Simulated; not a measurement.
# Stack of NbSi2As4 under arsenene, shifted by a third of the diagonal in a perpendicular field, part 2 of 4

What dipole does a perpendicular field induce in the stack of NbSi2As4 under arsenene, shifted by a third of the diagonal? A positive field points along +c.

Plane-wave DFT, PBE-D3(BJ), built-in PAW.

So far. Step 2 (Relaxation): The lattice constant a goes from 3.620 to 3.611 Å.

## 3. Atoms held, field 0, start network

A sawtooth potential applies the field, turning back in the middle of the vacuum. With the dipole correction the typed value is the field outside the slab. The induced dipole is small, so the SCF threshold is tight.

The cell differs from the one that the last finished run ended in (c 58.214 → 33.031 Å).

Contents of input.yaml:

```yaml
crystal:
  lattice:
    - [3.6107762177, 0.0, 0.0]
    - [-1.8053881088, 3.1270239319, 0.0]
    - [0.0, 0.0, 33.0310422351]
  atoms:
    - { symbol: As, position: [0.0, 0.0, 0.2724709664] }
    - { symbol: Si, position: [0.3333333333, 0.6666666667, 0.3060359948] }
    - { symbol: As, position: [0.3333333333, 0.6666666667, 0.3768670289] }
    - { symbol: Nb, position: [0.0, 0.0, 0.4241028491] }
    - { symbol: As, position: [0.3333333333, 0.6666666667, 0.4710817092] }
    - { symbol: Si, position: [0.3333333333, 0.6666666667, 0.5419154991] }
    - { symbol: As, position: [0.0, 0.0, 0.5754979636] }
    - { symbol: As, position: [0.0, 0.0, 0.6855541615] }
    - { symbol: As, position: [0.6666666667, 0.3333333333, 0.7275290336] }
kpoints:
  mp_grid: { grid: [18, 18, 1] }
  band_path:
    path: [[0, 0, 0], [0.5, 0, 0], [0.33333333, 0.33333333, 0], [0, 0, 0]]
    npoints: 16
hamiltonian:
  xc: pbe
  dispersion: d3bj
scf:
  occupations: { method: fermi_dirac, width: 0.05 }
  convergence: { dr2_threshold: 1.0e-10 }
efield:
  axis: 3
  dipole_correction: true
  ramp_position: 0.97
  ramp_width: 0.06
  amplitude: 0
output:
  dos: { projected: true, e_range: [-6, 5] }
  bader: true
  write_potential: true
  write_density: true
  volumetric_format: npy
  elf: true
```

The run is started by

```console
$ dft run input.yaml --threads 4 --pin off --max-ram 12288MiB --backend cpu --events-out ev --progress --plain --runs-dir out
```

Numbers of over 12 decimals in the logs are rounded to 6 here.

The program printed:

```text
[...]
Crystal: 9 atoms, lattice volume = 372.953 Å³
Basis set: ecut = 420 eV, 7191 PW (Γ)
Bands: 67, of which v1, the nominal top of the filled ones, is band 56 counted from 1 (55 counted from 0)
Symmetry: 6 space group operations
[...]
k-points: 37 of 324 (time reversal used)
[...]
SCF iter   1: F=—  HF=-34965.010180 eV  |F-HF|=—  |Δ(HF+E_count)|=         —  Δρ=3.22e-3  dr2=2.70e-1  ethr=1.77e-3  p=0.000 e·Å  D=2.17e-4 V/Å  ΔV_dip=-0.01 eV  dr2_dipole=3.92e-2  V_vac-E_F(+/−)=5.07/5.08 eV  ⟨swp⟩=8.6  Hψ=10408  notcnv=0  defer=5
efield: sawtooth ramp at fractional position 0.9700 (set: `efield.ramp_position`, or a place that a band, a saddle search or an elastic batch's reference lends), width 0.0600; the density the first Hamiltonian is built on has a dipole p = 0.000 e·Å; the dipole correction subtracts the counter field D = 2.17e-4 V/Å, which shifts the + side's vacuum level by -0.01 eV against the − side's; the planar-averaged density in the ramp window peaks in size at 1.0e-5 e/Å³
[...]
SCF iter   2: F=—  HF=-34965.003519 eV  |F-HF|=—  |Δ(HF+E_count)|=   6.66e-3  Δρ=1.43e-3  dr2=3.42e-2  ethr=2.43e-4  p=0.012 e·Å  D=5.67e-3 V/Å  ΔV_dip=-0.19 eV  dr2_dipole=2.04e-7  V_vac-E_F(+/−)=4.78/4.97 eV  ⟨swp⟩=2.7  Hψ=3345  notcnv=0  defer=142
[...]
SCF iter  12: F=-34964.998176 eV  HF=-34964.998176 eV  |F-HF|=0.00e0  |Δ(HF+E_count)|=  2.04e-10  Δρ=4.94e-8  dr2=2.07e-11  ethr=1.00e-12  p=0.016 e·Å  D=7.64e-3 V/Å  ΔV_dip=-0.25 eV  dr2_dipole=1.28e-12  V_vac-E_F(+/−)=4.76/5.01 eV  ⟨swp⟩=10.5  Hψ=7184  notcnv=0
SCF 1 converged in 12 iterations: F = -34964.998176 eV  dr2 = 2.07e-11
[...]
NSCF: frozen V_eff on 49 k-points
efield: sawtooth ramp at fractional position 0.9700 (kept from the solve that this one continues, or follows in the run), width 0.0600; the density the first Hamiltonian is built on has a dipole p = 0.016 e·Å; the dipole correction subtracts the counter field D = 7.64e-3 V/Å, which shifts the + side's vacuum level by -0.25 eV against the − side's; the planar-averaged density in the ramp window peaks in size at 2.7e-7 e/Å³
[...]
SCF converged after 12 iterations
Free energy (F): -34964.998176 eV
[...]
Internal energy: -34964.971917 eV  (E = F + TS)
E sigma→0 (E₀):  -34964.985046 eV
Entropy (-TS):   -0.026259 eV (-2.918 meV/atom)
Fermi energy:    2.562041 eV
Dipole field:    D = 0.007641 V/Å  (p = 0.015748 e·Å, saw-weighted, corrected)
Work function:   Φ+ = 4.7619 eV   Φ− = 5.0143 eV
Levels:          The Fermi level and band energies are counted from a zero that moves with the ramp; work functions are not
[...]
--- Band table (eV; the first three rows and the last of 37) ---
  k-point 0: bands = [... 52 lower, 2.0071, 2.3324, 2.3324, 2.8675, 3.9686, 5.0831, 5.2054, 5.4237, ... 7 higher]
  k-point 1: bands = [... 52 lower, 1.9211, 2.2562, 2.2676, 2.8930, 4.3295, 5.2537, 5.3418, 5.3788, ... 7 higher]
  k-point 2: bands = [... 52 lower, 1.8210, 2.0963, 2.1344, 2.8606, 4.5458, 5.0370, 5.0744, 5.5404, ... 7 higher]
  k-point 36: bands = [... 52 lower, 0.1928, 1.1442, 1.8752, 3.1990, 3.8409, 4.1456, 4.2824, 4.4179, ... 7 higher]
--- Bader charges: 9 sites ---
  site symbol  charge [e]  shift [e]
     0     As     -0.7494     0.0070
     1     Si      1.0517     0.0105
     2     As     -0.8979     0.0037
     3     Nb      1.1932     0.0006
     4     As     -0.8906     0.0032
     5     Si      1.0461     0.0101
     6     As     -0.7612     0.0072
     7     As      0.0110     0.0000
     8     As     -0.0029     0.0000
  estimated error of the sums over rays = 9.1e-4 e
```

It took 55 s on 4 threads of AMD EPYC 7R13 (Zen 3), shared host; peak memory 1.6 GiB.

The column dr2 measures how far the density is from self-consistency, as an energy; F and HF (Harris–Foulkes) agree once it is small.

This step gave:

| Quantity | Value |
| --- | --- |
| energy at zero smearing | -34964.9850 eV |
| work function, upper face | 4.762 eV |
| work function, lower face | 5.014 eV |
| dipole along the normal | 0.01575 e·Å |
| step between the vacuum levels | -0.2524 eV |

Running mean over a fixed 2.8 Å (it still follows the layers) of the planar mean; the ramp of the sawtooth is left out. Table of electron's electrostatic potential energy less the Fermi level by z:

| z (Å) | electron's electrostatic potential energy less the Fermi level (eV) |
| --- | --- |
| 4 | 5.01 |
| 5 | 5.01 |
| 6 | 4.95 |
| 7 | 4.03 |
| 8 | 1.21 |
| 9 | -3.68 |
| 10 | -4.49 |
| 11 | -3.22 |
| 12 | -1.41 |
| 13 | -5.97 |
| 14 | -7.57 |
| 15 | -6.08 |
| 16 | -1.47 |
| 17 | -3.27 |
| 18 | -4.59 |
| 19 | -3.88 |
| 20 | 0.808 |
| 21 | 1.89 |
| 22 | -0.214 |
| 23 | -2.74 |
| 24 | -2.11 |
| 25 | 1.07 |
| 26 | 3.69 |
| 27 | 4.69 |
| 28 | 4.76 |
| 29 | 4.76 |

The density of states has structure finer than the step of the table below, so its rows give means over 0.25 eV, whole bins alone (the curve runs from -6 to 1.99 eV). Peaks (eV: height): -5.280: 10.5, -4.210: 11.8, -3.440: 13.2, -2.170: 13.1, -1.700: 10.5, -1.530: 11.2, -1.040: 13.6.

Table of density of states by energy, zero at the Fermi level; means over each step:

energy (eV), density of states (states/eV a cell) and a bar:
```
    -5.75        0.5 ##
    -5.50        0.7 ##
    -5.25        1.6 #####
    -5.00        0.3 #
    -4.75        3.4 ###########
    -4.50        4.3 ##############
    -4.25        6.8 #######################
    -4.00        6.4 #####################
    -3.75        3.7 ############
    -3.50        5.3 ##################
    -3.25        5.2 #################
    -3.00        5.3 ##################
    -2.75        4.9 ################
    -2.50        7.0 #######################
    -2.25        9.0 ##############################
    -2.00        5.0 #################
    -1.75        7.1 ########################
    -1.50        7.3 ########################
    -1.25        5.8 ###################
    -1.00        8.0 ###########################
    -0.75        5.9 ###################
    -0.50        2.2 #######
    -0.25        2.3 ########
     0.00        3.6 ############
     0.25        1.8 ######
     0.50        0.6 ##
     0.75        0.0 
     1.00        0.3 #
     1.25        1.6 #####
     1.50        3.8 #############
     1.75        4.7 ################
```

Projected DOS per atom over height of the atomic layer and energy from the Fermi level. Layers: As Si As Nb As Si As As As from below.

Ten even steps from '_' (0.00 states/eV) to '@' (2.05 states/eV), each cell a mean:
```
::::__--__::::====
______--__....----
______________....
__________________
______==__________
____..@@..________
____..==..________
::__--**--__::----
--..**##++..--::--
++..==**==..==----
**::--==::..::----
++::------::**====
==::------::++----
::::::--::::::--::
::::::--::::------
....::::--..::::::
::--==::--::::====
..::::..::::::----
..::::..::--::....
__________________
..________________
__________________
```
Columns: height of the atomic layer (Å) from 9 to 24.0 (not evenly spaced); rows upwards: energy from the Fermi level (eV) from -5.96 to 1.96.

Electronic bands along the path, in eV, zero at the Fermi level:

| point | band 52 | band 53 | band 54 | band 55 | band 56 | band 57 | band 58 | band 59 |
| --- | --- | --- | --- | --- | --- | --- | --- | --- |
| Γ | -0.55 | -0.55 | -0.23 | -0.23 | 0.31 | 1.41 | 2.52 | 2.64 |
| halfway | -1.29 | -1.07 | -0.87 | -0.77 | -0.13 | 1.12 | 1.90 | 2.00 |
| M | -1.75 | -1.65 | -1.60 | -0.64 | -0.07 | 1.30 | 1.52 | 1.63 |
| halfway | -2.08 | -1.76 | -1.34 | -0.99 | 0.15 | 1.55 | 2.02 | 2.23 |
| K | -2.59 | -2.37 | -1.42 | -0.69 | 0.64 | 1.28 | 1.58 | 1.72 |
| halfway | -1.54 | -1.00 | -0.98 | -0.77 | -0.12 | 2.05 | 2.23 | 2.56 |
| Γ | -0.55 | -0.55 | -0.23 | -0.23 | 0.31 | 1.41 | 2.52 | 2.64 |

ELF in the ca plane at fractional y = 0.667, with atoms of Si and As within 0.2 Å of it. It is the smooth field of the valence electrons, not physical close to the nuclei.

Values, 5 rows by 16 columns, each cell a mean:
```
0.00 0.09 0.51 0.62 0.54 0.25 0.12 0.30 0.18 0.18 0.30 0.11 0.27 0.54 0.62 0.24
0.00 0.05 0.34 0.55 0.67 0.44 0.33 0.56 0.27 0.28 0.56 0.32 0.46 0.66 0.54 0.17
0.00 0.01 0.05 0.25 0.56 0.56 0.67 0.46 0.44 0.46 0.45 0.68 0.55 0.55 0.23 0.03
0.00 0.00 0.02 0.18 0.40 0.56 0.69 0.30 0.43 0.45 0.29 0.71 0.54 0.40 0.17 0.02
0.00 0.02 0.19 0.44 0.72 0.56 0.52 0.65 0.37 0.39 0.64 0.51 0.57 0.71 0.42 0.10
```
Columns run along c (16.0 Å, from fractional 0.16 to 0.64 of the cell), rows up along a (3.6 Å). Atoms in or near the plane, at fractional coordinates: Si at (0.31, 0.33), As at (0.38, 0.33), As at (0.47, 0.33), Si at (0.54, 0.33).

Electrostatic potential energy in the ca plane at fractional y = 0.667, with atoms of Si and As within 0.2 Å of it. With pseudopotentials it is smooth inside the atoms' cores, unlike the true potential.

Ten even steps from '0' (-46 eV) to '9' (7 eV), each cell a mean:
```
99999999988889999999998777899999999988789999
99999999987789999999998767899999999988789999
99999999988888899999998878899999999888889999
99999999999876678987678888876678987678899999
99999999999731147867866898767767862126899999
99999999998610017769996898679976730004899999
99999999998610027768986898679966740005899999
99999999999863468876667888866668874357899999
99999999998888889998888888888889988888899999
```
Columns run along c (16.0 Å, from fractional 0.16 to 0.64 of the cell; values clipped at the 3rd and 97th percentile), rows up along a (3.6 Å). Atoms in or near the plane, at fractional coordinates: Si at (0.31, 0.33), As at (0.38, 0.33), As at (0.47, 0.33), Si at (0.54, 0.33).

Valence density in the ca plane at fractional y = 0.667, with atoms of Si and As within 0.2 Å of it. It is the smooth field of the valence electrons, not physical close to the nuclei.

Ten steps, logarithmic in the rise over the least value, from '0' (0 e/Å³) to '9' (24 e/Å³), each cell a mean:
```
00000000011111100000111121111000000111111000
00000000111111000000011122111000000111211000
00000000011111100001111111111110001111111000
00000000001122111112322111123221111122110000
00000000001121112236752111247642221121100000
00000000001110122258983111269963221011100000
00000000001111122247973111258852221111100000
00000000001122111124532111234432111122100000
00000000011121110111221111122111011111110000
```
Columns run along c (16.0 Å, from fractional 0.16 to 0.64 of the cell), rows up along a (3.6 Å). Atoms in or near the plane, at fractional coordinates: Si at (0.31, 0.33), As at (0.38, 0.33), As at (0.47, 0.33), Si at (0.54, 0.33).

The work function of the upper face is 4.76 eV.

## 4. Single point, field 0.05 V/Å

input.yaml, as its differences from that of step 3:

```diff
@@ -31,6 +31,4 @@
   ramp_width: 0.06
-  amplitude: 0
+  amplitude: 0.05
 output:
-  dos: { projected: true, e_range: [-6, 5] }
-  bader: true
   write_potential: true
@@ -38,2 +36 @@
   volumetric_format: npy
-  elf: true
```

The program printed:

```text
[...]
Crystal: 9 atoms, lattice volume = 372.953 Å³
Basis set: ecut = 420 eV, 7191 PW (Γ)
Bands: 67, of which v1, the nominal top of the filled ones, is band 56 counted from 1 (55 counted from 0)
Symmetry: 6 space group operations
[...]
k-points: 37 of 324 (time reversal used)
[...]
k-point 0: bands = [... 52 lower, 1.9958, 2.3211, 2.3211, 2.8602, 3.9936, 5.0772, 5.1864, 5.4393, ... 7 higher]
  k-point 1: bands = [... 52 lower, 1.9091, 2.2461, 2.2564, 2.8850, 4.3554, 5.2508, 5.3321, 5.3932, ... 7 higher]
  k-point 2: bands = [... 52 lower, 1.8306, 2.0854, 2.1268, 2.8521, 4.5706, 5.0297, 5.0609, 5.5655, ... 7 higher]
  k-point 36: bands = [... 52 lower, 0.1909, 1.1343, 1.8640, 3.1890, 3.8540, 4.1472, 4.2728, 4.4075, ... 7 higher]
[key lines of the parts left out:]
SCF converged after 15 iterations
Free energy (F): -34965.000269 eV
Fermi energy:    2.552240 eV
Dipole field:    D = 0.032998 V/Å  (p = 0.068011 e·Å, saw-weighted, corrected)
```

Run time: 39 s. Hardware: 4 threads; peak memory 1.5 GiB; 2.5 min of CPU time.

The dipole is 0.0680 e·Å, 0.0523 e·Å from its value without field.

## 5. Single point, field -0.05 V/Å

input.yaml, as its differences from that of step 4:

```diff
@@ -31,3 +31,3 @@
   ramp_width: 0.06
-  amplitude: 0.05
+  amplitude: -0.05
 output:
```

The program printed:

```text
[...]
Crystal: 9 atoms, lattice volume = 372.953 Å³
Basis set: ecut = 420 eV, 7191 PW (Γ)
Bands: 67, of which v1, the nominal top of the filled ones, is band 56 counted from 1 (55 counted from 0)
Symmetry: 6 space group operations
[...]
k-points: 37 of 324 (time reversal used)
[...]
k-point 0: bands = [... 52 lower, 2.0203, 2.3442, 2.3442, 2.8750, 3.9426, 5.0888, 5.2250, 5.4014, ... 7 higher]
  k-point 1: bands = [... 52 lower, 1.9347, 2.2666, 2.2792, 2.9014, 4.3027, 5.2532, 5.3387, 5.3798, ... 7 higher]
  k-point 2: bands = [... 52 lower, 1.8113, 2.1076, 2.1425, 2.8695, 4.5198, 5.0423, 5.0902, 5.5143, ... 7 higher]
  k-point 36: bands = [... 52 lower, 0.1955, 1.1542, 1.8867, 3.2093, 3.8252, 4.1458, 4.2924, 4.4283, ... 7 higher]
[key lines of the parts left out:]
SCF converged after 15 iterations
Free energy (F): -34964.998693 eV
Fermi energy:    2.572174 eV
Dipole field:    D = -0.017675 V/Å  (p = -0.036430 e·Å, saw-weighted, corrected)
```

The job ended after 38 s (4 threads; peak memory 1.5 GiB).

The dipole is -0.0364 e·Å, -0.0522 e·Å from its value without field.

## 6. Single point, field 0.1 V/Å

input.yaml, as its differences from that of step 5:

```diff
@@ -29,5 +29,5 @@
   dipole_correction: true
-  ramp_position: 0.97
-  ramp_width: 0.06
-  amplitude: -0.05
+  ramp_position: 0.9664
+  ramp_width: 0.0672
+  amplitude: 0.1
 output:
```

The program printed:

```text
[...]
Crystal: 9 atoms, lattice volume = 372.953 Å³
Basis set: ecut = 420 eV, 7191 PW (Γ)
Bands: 67, of which v1, the nominal top of the filled ones, is band 56 counted from 1 (55 counted from 0)
Symmetry: 6 space group operations
[...]
k-points: 37 of 324 (time reversal used)
[...]
k-point 0: bands = [... 52 lower, 1.9923, 2.3102, 2.3102, 2.8533, 4.0178, 5.0710, 5.1679, 5.4440, ... 7 higher]
  k-point 1: bands = [... 52 lower, 1.9026, 2.2363, 2.2456, 2.8774, 4.3802, 5.2457, 5.3186, 5.4124, ... 7 higher]
  k-point 2: bands = [... 52 lower, 1.8400, 2.0748, 2.1199, 2.8440, 4.5942, 5.0193, 5.0506, 5.5895, ... 7 higher]
  k-point 36: bands = [... 52 lower, 0.1895, 1.1246, 1.8533, 3.1794, 3.8646, 4.1506, 4.2635, 4.3973, ... 7 higher]
[key lines of the parts left out:]
SCF converged after 15 iterations
Free energy (F): -34965.004978 eV
Fermi energy:    2.542803 eV
Dipole field:    D = 0.058392 V/Å  (p = 0.120349 e·Å, saw-weighted, corrected)
```

Wall time 38 s (4 threads); peak memory 1.5 GiB.

The dipole is 0.120 e·Å, 0.105 e·Å from its value without field.

## 7. Atoms held, field 0.2 V/Å

input.yaml, as its differences from that of step 6:

```diff
@@ -31,3 +31,3 @@
   ramp_width: 0.0672
-  amplitude: 0.1
+  amplitude: 0.2
 output:
```

The program printed:

```text
[...]
Crystal: 9 atoms, lattice volume = 372.953 Å³
Basis set: ecut = 420 eV, 7191 PW (Γ)
Bands: 67, of which v1, the nominal top of the filled ones, is band 56 counted from 1 (55 counted from 0)
Symmetry: 6 space group operations
[...]
k-points: 37 of 324 (time reversal used)
[...]
k-point 0: bands = [... 52 lower, 2.0247, 2.2898, 2.2898, 2.8405, 4.0633, 5.0572, 5.1335, 5.4344, ... 7 higher]
  k-point 1: bands = [... 52 lower, 1.9301, 2.2180, 2.2254, 2.8633, 4.4267, 5.2309, 5.2916, 5.4515, ... 7 higher]
  k-point 2: bands = [... 52 lower, 1.8575, 2.0551, 2.1081, 2.8290, 4.6377, 4.9906, 5.0389, 5.6341, ... 7 higher]
  k-point 36: bands = [... 52 lower, 0.1888, 1.1057, 1.8331, 3.1612, 3.8783, 4.1625, 4.2462, 4.3774, ... 7 higher]
[key lines of the parts left out:]
SCF converged after 14 iterations
Free energy (F): -34965.022258 eV
Fermi energy:    2.525083 eV
Dipole field:    D = 0.109326 V/Å  (p = 0.225328 e·Å, saw-weighted, corrected)
```

The job ended after 37 s (4 threads; peak memory 1.5 GiB).

The dipole is 0.225 e·Å, 0.210 e·Å from its value without field.

## 8. Atoms held, field 0.3 V/Å

input.yaml, as its differences from that of step 7:

```diff
@@ -29,6 +29,8 @@
   dipole_correction: true
-  ramp_position: 0.9664
-  ramp_width: 0.0672
-  amplitude: 0.2
+  ramp_position: 0.9642
+  ramp_width: 0.0716
+  amplitude: 0.3
 output:
+  dos: { projected: true, e_range: [-6, 5] }
+  bader: true
   write_potential: true
@@ -36 +38,2 @@
   volumetric_format: npy
+  elf: true
```

The program printed:

```text
[...]
Crystal: 9 atoms, lattice volume = 372.953 Å³
Basis set: ecut = 420 eV, 7191 PW (Γ)
Bands: 67, of which v1, the nominal top of the filled ones, is band 56 counted from 1 (55 counted from 0)
Symmetry: 6 space group operations
[...]
k-points: 37 of 324 (time reversal used)
[...]
--- Bader charges: 9 sites ---
  site symbol  charge [e]  shift [e]
     0     As     -0.7742     0.0072
     1     Si      1.0552     0.0104
     2     As     -0.8939     0.0035
     3     Nb      1.1926     0.0006
     4     As     -0.8909     0.0032
     5     Si      1.0433     0.0101
     6     As     -0.7524     0.0072
     7     As      0.0003     0.0000
     8     As      0.0199     0.0000
  estimated error of the sums over rays = 9.1e-4 e
[key lines of the parts left out:]
SCF converged after 15 iterations
Free energy (F): -34965.050056 eV
Fermi energy:    2.508988 eV
Dipole field:    D = 0.160443 V/Å  (p = 0.330685 e·Å, saw-weighted, corrected)
```

The job ended after 61 s (4 threads; peak memory 1.5 GiB; 4 min of CPU time).

The dipole is 0.331 e·Å, 0.315 e·Å from its value without field.

(Part 2 of 4 ends here.)

[Logs are printed without paths, hosts, clocks, repeated set-up lines and the standing remarks that a program may print on its own settings, such as how far it seeks lower states.]

[Hosts, paths, dates, database ids (printed as entryN), source tags and the programs' standing remarks are cut or masked in the printed files.]

[Maps of the electrostatic potential energy from the program leave out the sawtooth potential of an applied field or a dipole correction, so their vacuum need not be flat; planar profiles and work functions include it.]
